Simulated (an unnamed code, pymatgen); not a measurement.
**What does ZnBi2 look like in a diffractometer?**

Space group I4_122 (no. 98), a = 8.7066 Å, c = 4.8750 Å.

| site | atom | x | y | z |
| --- | --- | --- | --- | --- |
| 8f | Bi | 3/4 | 0.5250 | 7/8 |
| 4a | Zn | 0 | 0 | 0 |

A made-up structure: cell and coordinates come from a r2SCAN relaxation of a made-up starting structure.

Q: Which lines appear with neutrons of λ = 1.5402 Å between 0° and 60°, and how strong are they (lines of intensity 2 or more; isotropic B of 0.78 Å² (Bi) and 1.03 Å² (Zn))?

| 2θ (°) | d (Å) | I | hkl |
| --- | --- | --- | --- |
| 14.372 | 6.1565 | 4.6 | 110 |
| 20.379 | 4.3533 | 8.8 | 200 |
| 20.862 | 4.2536 | 11.9 | 101 |
| 28.976 | 3.0782 | 17.8 | 220 |
| 29.325 | 3.0424 | 100.0 | 211 |
| 35.975 | 2.4937 | 2.7 | 301 |
| 39.730 | 2.2663 | 5.4 | 112 |
| 41.440 | 2.1766 | 34.9 | 400 |
| 41.696 | 2.1639 | 43.9 | 321 |
| 42.458 | 2.1268 | 41.7 | 202 |
| 44.081 | 2.0522 | 4.2 | 330 |
| 46.602 | 1.9469 | 5.8 | 420 |
| 46.836 | 1.9377 | 11.3 | 411 |
| 49.917 | 1.8250 | 12.9 | 312 |
| 53.617 | 1.7075 | 5.3 | 510 |
| 56.019 | 1.6398 | 7.3 | 431, 501 |
| 57.645 | 1.5974 | 12.9 | 103 |
| 58.754 | 1.5699 | 2.5 | 332 |

The strongest lines are 211 at 29.32°, 321 at 41.70° and 202 at 42.46°. Calculated with pymatgen: kinematic powder neutron diffraction, constant wavelength, bound coherent scattering lengths of natural elements, Lorentz factor 1/(sin² θ cos θ), nuclear scattering alone.

Intensity goes as |F|² × multiplicity × Lorentz factor, with F = Σ b exp(−B s²) × Σ exp 2πi(hx + ky + lz) over the elements, s = sin θ/λ (b in fm):

| hkl | s (Å⁻¹) | Bi: b·T × phase sum | Zn: b·T × phase sum | abs F | m | L | I |
| --- | --- | --- | --- | --- | --- | --- | --- |
| 211 | 0.164 | 8.35 × (3.67-1.92i) | 5.52 × (2.00-2.00i) | 49.7 | 16 | 16.1 | 100.0 |
| 321 | 0.231 | 8.18 × (1.64+3.39i) | 5.38 × (2.00+2.00i) | 45.5 | 16 | 8.4 | 43.9 |
| 400 | 0.230 | 8.19 × (7.23) | 5.38 × (4.00) | 80.8 | 4 | 8.5 | 34.9 |

For 211, |F| is 56 % of what all atoms in phase would give; for 321 it is 52 %.

Wall times of the underlying runs (ZnBi2), all on 4 threads of AMD EPYC 7B13 (Zen 3), shared host:

| program | run | level | atoms | k-mesh | cutoff | wall time |
| --- | --- | --- | --- | --- | --- | --- |
| pymatgen | neutron powder pattern | – | – | – | – | 1.6 s |
| unnamed code | cell relaxation | r2SCAN | 6 | 6×6×6 | 500 eV | 69 s |

[A formula made up here can match a known compound.]
